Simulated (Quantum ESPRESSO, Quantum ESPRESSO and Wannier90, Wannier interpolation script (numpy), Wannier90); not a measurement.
**2H PtSSe monolayer: spin Hall conductivity from Wannier functions**

Wanted: a Wannier model of 2H PtSSe monolayer with spin–orbit coupling and its spin Hall conductivity.

Program: Quantum ESPRESSO and Wannier90. Level of theory: PBE, plane waves, spinors with spin–orbit coupling; Wannier interpolation. Results are calculated unless marked as measured.

This is a report of a sequence of runs, with most program output left out.

### 1. Set-up

The cell holds 3 atoms: 1 Pt, 1 S and 1 Se. Cell: a = 3.166 Å, b = 3.166 Å, c = 16.210 Å, α = 90.0°, β = 90.0°, γ = 120.0°. own sheet built from covalent radii, 13 A of vacuum; start for a relaxation. Vacuum lies along c.

 

### 2. Coarse relaxation

The built sheet is only a guess, so atoms and in-plane cell are relaxed first, cheaply: no spin–orbit coupling and a coarse mesh. The height of the cell is held.

File relax.in:

```
&control
  calculation = 'vc-relax', prefix = 'w', outdir = './tmp', pseudo_dir = './pseudo', forc_conv_thr = 2e-03, etot_conv_thr = 1e-5, nstep = 45
/
&system
  ibrav = 0, nat = 3, ntyp = 3
  ecutwfc = 77
  occupations = 'smearing', smearing = 'fd', degauss = 0.003675
/
&electrons
  conv_thr = 1e-09, mixing_beta = 0.4, electron_maxstep = 100
/
&ions
/
&cell
  cell_dofree = '2Dxy', press_conv_thr = 2.0
/
CELL_PARAMETERS angstrom
 3.1658900000 0.0000000000 0.0000000000
 -1.5829450000 2.7417410000 0.0000000000
 0.0000000000 0.0000000000 16.2100000000
ATOMIC_SPECIES
 Pt 1.0 Pt.upf
 S 1.0 S.upf
 Se 1.0 Se.upf
ATOMIC_POSITIONS crystal
 Pt 0.0000000000 0.0000000000 0.5045806400
 S 0.3333333300 0.6666666700 0.5968514100
 Se 0.3333333300 0.6666666700 0.3985679500
K_POINTS automatic
 6 6 1 0 0 0
```

Started as:

```console
$ OMP_NUM_THREADS=1 mpirun -n 4 pw.x -nk 4 -in relax.in > relax.out
```

Wall time 2.6 min (4 MPI ranks of Arm Neoverse V1, shared host).

Over 12 geometries the lattice constant goes from 3.166 to 3.369 Å and the thickness between the outer atoms from 3.21 to 3.12 Å; the total force ends at 0.0017 eV/Å.

### 3. Relaxation

A finer mesh and a tighter force limit finish the relaxation; a new start also renews the basis for the changed cell.

File relax.in:

```
&control
  calculation = 'vc-relax', prefix = 'w', outdir = './tmp', pseudo_dir = './pseudo', forc_conv_thr = 4e-04, etot_conv_thr = 1e-5, nstep = 45
/
&system
  ibrav = 0, nat = 3, ntyp = 3
  ecutwfc = 77
  occupations = 'smearing', smearing = 'fd', degauss = 0.003675
/
&electrons
  conv_thr = 1e-09, mixing_beta = 0.4, electron_maxstep = 100
/
&ions
/
&cell
  cell_dofree = '2Dxy', press_conv_thr = 0.5
/
CELL_PARAMETERS angstrom
 3.3692137499 0.0000000000 0.0000000000
 -1.6846068749 2.9178246982 0.0000000000
 0.0000000000 0.0000000000 16.2100000000
ATOMIC_SPECIES
 Pt 1.0 Pt.upf
 S 1.0 S.upf
 Se 1.0 Se.upf
ATOMIC_POSITIONS crystal
 Pt 0.0000000000 0.0000000000 0.5077587017
 S 0.3333333333 0.6666666667 0.5922870602
 Se 0.3333333333 0.6666666667 0.3999542380
K_POINTS automatic
 8 8 1 0 0 0
```

Elapsed: 3 min, on 4 MPI ranks; 12 min of CPU time.

Over 10 geometries the lattice constant goes from 3.369 to 3.488 Å and the thickness between the outer atoms from 3.12 to 2.95 Å; the total force ends at 0.011 eV/Å.

### 4. The state with spin–orbit coupling

A spin Hall current needs spin–orbit coupling here, so the states are spinors from the start. The run fixes the density and the energy scale for the windows of the Wannier step.

File scf.in:

```
&control
  calculation = 'scf', prefix = 'w', outdir = './tmp', pseudo_dir = './pseudo'
/
&system
  ibrav = 0, nat = 3, ntyp = 3
  ecutwfc = 73
  occupations = 'smearing', smearing = 'fd', degauss = 0.003675
  nbnd = 49
  noncolin = .true., lspinorb = .true.
/
&electrons
  conv_thr = 1e-09, mixing_beta = 0.4, mixing_mode = 'plain', electron_maxstep = 100
/
CELL_PARAMETERS angstrom
 3.48819020 0.00000000 0.00000000
 -1.74409510 3.02086133 0.00000000
 0.00000000 0.00000000 16.21000000
ATOMIC_SPECIES
 Pt 1.0 Pt.upf
 S 1.0 S.upf
 Se 1.0 Se.upf
ATOMIC_POSITIONS crystal
 Pt -0.00000000 -0.00000000 0.50702908
 S 0.33333333 0.66666667 0.58756359
 Se 0.33333333 0.66666667 0.40540733
K_POINTS automatic
 7 7 1 0 0 0
```

Started as:

```console
$ OMP_NUM_THREADS=1 mpirun -n 4 pw.x -nk 4 -in scf.in > scf.out
```

It took 63 s on 4 MPI ranks.

This step gave:

```yaml
fermi_energy: 1.105 eV
```

The run, held to time reversal, converged; its Fermi energy lies at 1.10 eV on this program's zero.

### 5. States along a path

A path that lies mostly off the mesh serves as the test of the interpolation.

File bands.in:

```
&control
  calculation = 'bands', prefix = 'w', outdir = './tmp', pseudo_dir = './pseudo', verbosity = 'low'
/
&system
  ibrav = 0, nat = 3, ntyp = 3
  ecutwfc = 73
  occupations = 'smearing', smearing = 'fd', degauss = 0.003675
  nbnd = 49
  noncolin = .true., lspinorb = .true.
/
&electrons
  conv_thr = 1e-09, mixing_beta = 0.4, mixing_mode = 'plain', electron_maxstep = 100, diago_full_acc = .true.
/
CELL_PARAMETERS angstrom
 3.48819020 0.00000000 0.00000000
 -1.74409510 3.02086133 0.00000000
 0.00000000 0.00000000 16.21000000
ATOMIC_SPECIES
 Pt 1.0 Pt.upf
 S 1.0 S.upf
 Se 1.0 Se.upf
ATOMIC_POSITIONS crystal
 Pt -0.00000000 -0.00000000 0.50702908
 S 0.33333333 0.66666667 0.58756359
 Se 0.33333333 0.66666667 0.40540733
K_POINTS crystal_b
4
 0.00000000 0.00000000 0.00000000 10
 0.50000000 -0.00000000 0.00000000 10
 0.33333333 0.33333333 0.00000000 10
 0.00000000 0.00000000 0.00000000 10
```

Started as:

```console
$ OMP_NUM_THREADS=1 mpirun -n 4 pw.x -nk 4 -in bands.in > bands.out
```

Wall time 3.8 min (4 MPI ranks); 15 min of CPU time.

### 6. Non-self-consistent run

This interface needs every point of a uniform mesh, without symmetry, and many empty states for the outer window.

File nscf.in:

```
&control
  calculation = 'nscf', prefix = 'w', outdir = './tmp', pseudo_dir = './pseudo', verbosity = 'low'
/
&system
  ibrav = 0, nat = 3, ntyp = 3
  ecutwfc = 73
  occupations = 'smearing', smearing = 'fd', degauss = 0.003675
  nbnd = 112
  noncolin = .true., lspinorb = .true.
  nosym = .true., noinv = .true.
/
&electrons
  conv_thr = 1e-09, mixing_beta = 0.4, mixing_mode = 'plain', electron_maxstep = 100, diago_full_acc = .true.
/
CELL_PARAMETERS angstrom
 3.48819020 0.00000000 0.00000000
 -1.74409510 3.02086133 0.00000000
 0.00000000 0.00000000 16.21000000
ATOMIC_SPECIES
 Pt 1.0 Pt.upf
 S 1.0 S.upf
 Se 1.0 Se.upf
ATOMIC_POSITIONS crystal
 Pt -0.00000000 -0.00000000 0.50702908
 S 0.33333333 0.66666667 0.58756359
 Se 0.33333333 0.66666667 0.40540733
K_POINTS crystal
25
 0.0000000000 0.0000000000 0.0000000000 0.04000000
 0.0000000000 0.2000000000 0.0000000000 0.04000000
 0.0000000000 0.4000000000 0.0000000000 0.04000000
 ... (the rest of the uniform mesh)
```

Started as:

```console
$ OMP_NUM_THREADS=1 mpirun -n 4 pw.x -nk 4 -in nscf.in > nscf.out
```

Wall time 10 min (4 MPI ranks); 40 min of CPU time.

### 7. Overlaps, projections and spin matrices

Overlaps between neighbouring points give spreads and the position operator; the spin matrices serve the spin current.

File pw2wan.in:

```
&inputpp
  outdir = './tmp', prefix = 'w', seedname = 'w'
  write_mmn = .true., write_amn = .true., write_spn = .true., spn_formatted = .true.
/
```

Started as:

```console
$ OMP_NUM_THREADS=1 mpirun -n 4 pw2wannier90.x -in pw2wan.in > pw2wannier90.out
```

Run time: 56 s. Hardware: 4 MPI ranks.

### 8. Wannier90

The subspace is chosen for smoothness across the zone with the frozen states kept; with no localisation steps the functions are the projections of the trial orbitals on that subspace.

File w.win:

```
num_wann = 28
num_bands = 94
exclude_bands = 1-18
dis_win_max = 21.12
dis_froz_max = 4.1
dis_num_iter = 100
dis_conv_tol = 1e-7
dis_mix_ratio = 0.8
num_iter = 0
conv_tol = 1e-6
conv_window = 4
num_print_cycles = 50
guiding_centres = true
spinors = true
spn_formatted = true
write_u_matrices = true
begin projections
f=-0.000000,-0.000000,0.507029:s;d
f=0.333333,0.666667,0.587564:s;p
f=0.333333,0.666667,0.405407:s;p
end projections
begin unit_cell_cart
ang
 3.48819020 0.00000000 0.00000000
 -1.74409510 3.02086133 0.00000000
 0.00000000 0.00000000 16.21000000
end unit_cell_cart
begin atoms_frac
Pt -0.00000000 -0.00000000 0.50702908
S 0.33333333 0.66666667 0.58756359
Se 0.33333333 0.66666667 0.40540733
end atoms_frac
mp_grid = 5 5 1
begin kpoints
 0.0000000000 0.0000000000 0.0000000000
 0.0000000000 0.2000000000 0.0000000000
 0.0000000000 0.4000000000 0.0000000000
 ... (the rest of the uniform mesh)
end kpoints
```

Started as:

```console
$ OMP_NUM_THREADS=1 mpirun -n 4 wannier90.x w > wannier90.out
```

Wannier90's subspace iteration was stopped at its cap, which is common practice; the check of the interpolation is the first test of the model.

This step gave:

| Property | Result |
| --- | --- |
| gauge-invariant spread | 29.54 Å² |
| diagonal spread | 0.08048 Å² |
| off-diagonal spread | 11.10 Å² |
| total spread | 40.71 Å² |

### 9. Check of the interpolation

Before any sum the model is held against the path.

File w.win:

```
(the same file with)
geninterp = true
```

Started as:

```console
$ OMP_NUM_THREADS=1 postw90.x w > geninterp.out
```

Wannier model against the run's bands. Electronic bands along the path, in eV, zero at the Fermi level; # counts the bands kept:

```tsv
point	#13	#14	#15	#16	#17	#18	#19	#20
Γ	0.36	0.36	0.45	0.45	0.80	0.80	0.88	0.88
halfway	-1.04	-0.80	-0.45	-0.35	-0.07	0.14	0.96	0.99
M	-2.10	-2.10	-1.54	-1.54	0.82	0.82	1.25	1.25
halfway	-2.68	-2.45	-1.38	-0.77	0.50	0.60	0.97	1.07
K	-2.96	-2.82	-1.20	-0.44	0.16	0.43	0.92	1.14
halfway	-1.18	-1.14	-0.82	-0.77	-0.18	-0.01	0.96	1.14
Γ	0.36	0.36	0.45	0.45	0.80	0.80	0.88	0.88
```

The same for DFT:

```tsv
point	#13	#14	#15	#16	#17	#18	#19	#20
Γ	0.36	0.36	0.45	0.45	0.80	0.80	0.88	0.88
M	-2.12	-2.12	-1.57	-1.57	0.81	0.81	1.28	1.28
K	-2.96	-2.83	-1.17	-0.40	0.17	0.43	0.91	1.13
Γ	0.36	0.36	0.45	0.45	0.80	0.80	0.88	0.88
```

Numbers from this step:

```yaml
miss_along_the_path_near_the_fermi_energy_r_m_s: 0.0151 eV
miss_along_the_path_near_the_fermi_energy_largest: 0.0514 eV
```

### 10. Interpolation on dense meshes

Now the model is summed over the zone. Several meshes show the convergence; the finer ones use the symmetry of the state to skip equivalent points.

A script takes Wannier90's subspace and gauge as they are, with no iterations of its own, and reads the exact spin matrices. Pairs of states closer than 0.02 eV are damped in the spin and orbital sums (the key broadening serves the optics alone). Meshes are rounded to multiples of the Wannier mesh, and the results are averaged over the point group, which imposes its zeros and equalities. The cell holds 16.2 Å along the normal, vacuum included. Logs give S/cm of that cell; tables and results give the sheet's conductance, and components with a current or field along the normal have no meaning.

File berry.in:

```
seed = w
model = wannier90
reduce_mesh = true
fermi_energy = 1.10493
temperature = 100
threads = 4
electrons = 22
meshes = 55 55 1  115 115 1  175 175 1
outer_window = -14.36 21.12
frozen_window = -14.36 4.1
broadening = 0.1
plane = -0.5 -0.5 -0.0  1 0 0  0 1 0
plane_points = 61
node_window = 0.2
node_mesh = 14
filled_bands = 22
```

Started as:

```console
$ python berry.py berry.in
```

The job ended after 8.4 s (4 threads; peak memory 0.19 GiB).

The model follows the run's bands within 1.5 eV of the Fermi energy to 15 meV r.m.s. and 51 meV at worst, inside the 50 and 400 meV that were set as limits.

On the meshes from coarse to fine the spin Hall component z:xy at 100 K reads 0.205, 0.178 and 0.188 (hbar/e) e²/h. The last step changes it by about 6 %.

Hybrid Wannier centre against k along the second vector; 7 of 22 lines; values in fraction of the first vector:

```tsv
k along the second vector	1	2	3	4	5	6	7
0.000	0.004	0.004	0.028	0.028	0.091	0.091	0.208
0.033	0	0.004	0.022	0.03	0.085	0.096	0.194
0.083	0.01	0.024	0.078	0.105	0.16	0.19	0.212
0.117	0.007	0.026	0.079	0.114	0.15	0.182	0.21
0.167	0.004	0.024	0.084	0.129	0.162	0.176	0.202
0.200	0.003	0.019	0.089	0.133	0.175	0.18	0.196
0.233	0.003	0.013	0.093	0.127	0.184	0.195	0.2
0.283	0.001	0.004	0.008	0.096	0.116	0.2	0.204
0.317	0.002	0.005	0.007	0.095	0.111	0.21	0.213
0.367	0	0.001	0.005	0.006	0.095	0.104	0.222
0.400	0	0.001	0.006	0.006	0.095	0.102	0.228
0.433	0	0.001	0.006	0.006	0.095	0.1	0.232
0.483	0	0	0.006	0.006	0.096	0.097	0.235
0.517	0	0	0.006	0.006	0.096	0.097	0.235
0.567	0	0.001	0.006	0.006	0.095	0.1	0.232
0.600	0	0.001	0.006	0.006	0.095	0.102	0.228
0.633	0	0.001	0.005	0.006	0.095	0.104	0.222
0.683	0.002	0.005	0.007	0.095	0.111	0.21	0.213
0.717	0.001	0.004	0.008	0.096	0.116	0.2	0.204
0.767	0.003	0.013	0.093	0.127	0.184	0.195	0.2
0.800	0.003	0.019	0.089	0.133	0.175	0.18	0.196
0.833	0.004	0.024	0.084	0.129	0.162	0.176	0.202
0.883	0.007	0.026	0.079	0.114	0.15	0.182	0.21
0.917	0.01	0.024	0.078	0.105	0.16	0.19	0.212
0.967	0	0.004	0.022	0.03	0.085	0.096	0.194
1.000	0.004	0.004	0.028	0.028	0.091	0.091	0.208
```

The flow of the hybrid Wannier centres of the lowest 22 bands gives Z₂ = 0; the Fermi energy cuts bands, so no quantised response follows.

T = 100 K, mesh [175, 175, 1]. Table of spin Hall conductivity, z:xy by shift of the Fermi energy, zero at the neutral filling:

shift of the Fermi energy (eV), spin Hall conductivity, z:xy ((hbar/e) e²/h) and a bar from the least value:
```
    -1.50       0.39 ###########
    -1.40       0.24 ########
    -1.30       0.24 ########
    -1.20       0.71 #################
    -1.10       0.90 #####################
    -1.00       0.98 ######################
    -0.90       1.10 #########################
    -0.80       1.22 ###########################
    -0.65       0.64 ################
    -0.55       0.47 ############
    -0.45       0.33 ##########
    -0.35       0.03 ####
    -0.25      -0.15 #
    -0.15      -0.18 
    -0.05       0.10 #####
     0.00       0.19 #######
     0.05       0.20 #######
     0.15       0.37 ###########
     0.25       0.49 #############
     0.35      -0.10 #
     0.45       0.35 ##########
     0.55       0.76 ##################
     0.65       1.11 #########################
     0.80       1.37 ##############################
     0.90       0.12 ######
     1.00       0.27 #########
     1.10       0.33 ##########
     1.20       0.22 ########
     1.30      -0.03 ###
     1.40      -0.03 ###
     1.50      -0.03 ###
```

Sign(Ω) log10(1 + |Ω|/Å²), Ω along z of the filled states over k along [1.0, 0.0, 0.0] and k along [0.0, 1.0, 0.0].

Ten even steps from '0' (-0.98) to '9' (0.98), each cell a mean:
```
455666655666555443333344333344
445555554455555443333355433334
344554443244445444333467754333
344454344334444544333467876433
344565443323344565443356777643
445555552168313555555444566544
346656685520024676567643333333
345667746633444676476654333333
344556608944646369436555433333
444565687934544444877656544444
444455565643554553465656544444
555554343435644544653434445555
555554343221555554560213434555
666665444365036353550193344556
666666543325323555663352233456
666666653234323579974413343356
554334555444444686138744444455
653222346655434556676655434556
665321235666554555566556545556
666542235666555455557655544556
566665446666655444445544444455
556666556666655444333443333445
```
Columns: k along [1.0, 0.0, 0.0] from -0.5 to 0.5; rows upwards: k along [0.0, 1.0, 0.0] from -0.5 to 0.5.

### 11. Spin Hall conductivity by postw90

postw90 gives one component by its own formula, as a check of size and sign.

File w.win:

```
(the same file with)
berry = true
berry_task = shc
shc_method = qiao
berry_kmesh = 50 50 1
shc_alpha = 1
shc_beta = 2
shc_gamma = 3
kubo_adpt_smr = false
kubo_smr_fixed_en_width = 0.05
fermi_energy_min = 0.1049
fermi_energy_max = 2.1049
fermi_energy_step = 0.1
```

Started as:

```console
$ OMP_NUM_THREADS=1 mpirun -n 4 postw90.x w > shc.out
```

T = 0 K, mesh [50, 50, 1]. The spin Hall conductivity, z:xy by shift of the Fermi energy, zero at the Fermi energy typed for the model:

```tsv
shift of the Fermi energy (eV)	spin Hall conductivity, z:xy ((hbar/e) e²/h)
-1.000	0.992
-0.900	1.03
-0.800	1.14
-0.700	0.795
-0.600	0.452
-0.500	0.393
-0.400	0.042
-0.300	-0.074
-0.200	-0.319
-0.100	-0.099
0.000	0.196
0.100	0.321
0.200	0.528
0.300	0.444
0.400	0.057
0.500	0.741
0.600	0.799
0.700	1.49
0.800	1.41
0.900	0.295
1.000	0.277
```

The scan is centred on the Fermi energy typed for the model. At zero temperature and on this coarse mesh it is a rough check: at zero shift it gives 0.196 against 0.188 from the script's dense sum.

### 12. By hand

The log gives 45.0 (ħ/e) × S/cm for a cell 16.21 Å high. A sheet's conductance is that value times the height: 45.0 S/cm × 16.21×10⁻⁸ cm = 0.729×10⁻⁵ S. One quantum is e²/h = 3.874×10⁻⁵ S, so the sheet carries 0.188 (ħ/e) × e²/h, whatever the vacuum.

### 13. Summary of results

| Quantity | Value |
| --- | --- |
| spin Hall conductivity z:xy (spin:current,field) at 100 K | 0.188 (hbar/e) e²/h |
| Wannier functions | 28, miss along the path 15 meV r.m.s. near the Fermi energy |
| Z₂ index of the sheet | 0 |

What this shows: The spin Hall conductivity z:xy is 0.188 (hbar/e) e²/h. The largest component of the tensor is another one, x:xx with -0.512 on the last mesh and -0.511 on the one before. The flow of the hybrid Wannier centres of the lowest 22 bands gives Z₂ = 0; the Fermi energy cuts bands, so no quantised response follows. The curvature is concentrated in small spots (up to 217 Å² on the map), which is why the sums need dense meshes. Only the intrinsic part is computed; wherever there are carriers, scattering adds side-jump and skew parts of either sign.

[Logs and program files are shortened in this print: banners, set-up blocks, solver, clock and traceback lines can be left out without a mark of their own.]

[Logs are printed without paths, hosts, clocks, repeated set-up lines and the standing remarks that a program may print on its own settings, such as how far it seeks lower states.]

[Hosts, paths, dates, database ids (printed as entryN), source tags and the programs' standing remarks are cut or masked in the printed files.]

[Where a cell is said to come from a database of computed structures, the database is the Materials Project.]

[Lattice constants of own cells that a recipe calls measured were typed without a cited source.]

[This study's Quantum ESPRESSO runs used version 7.5.]
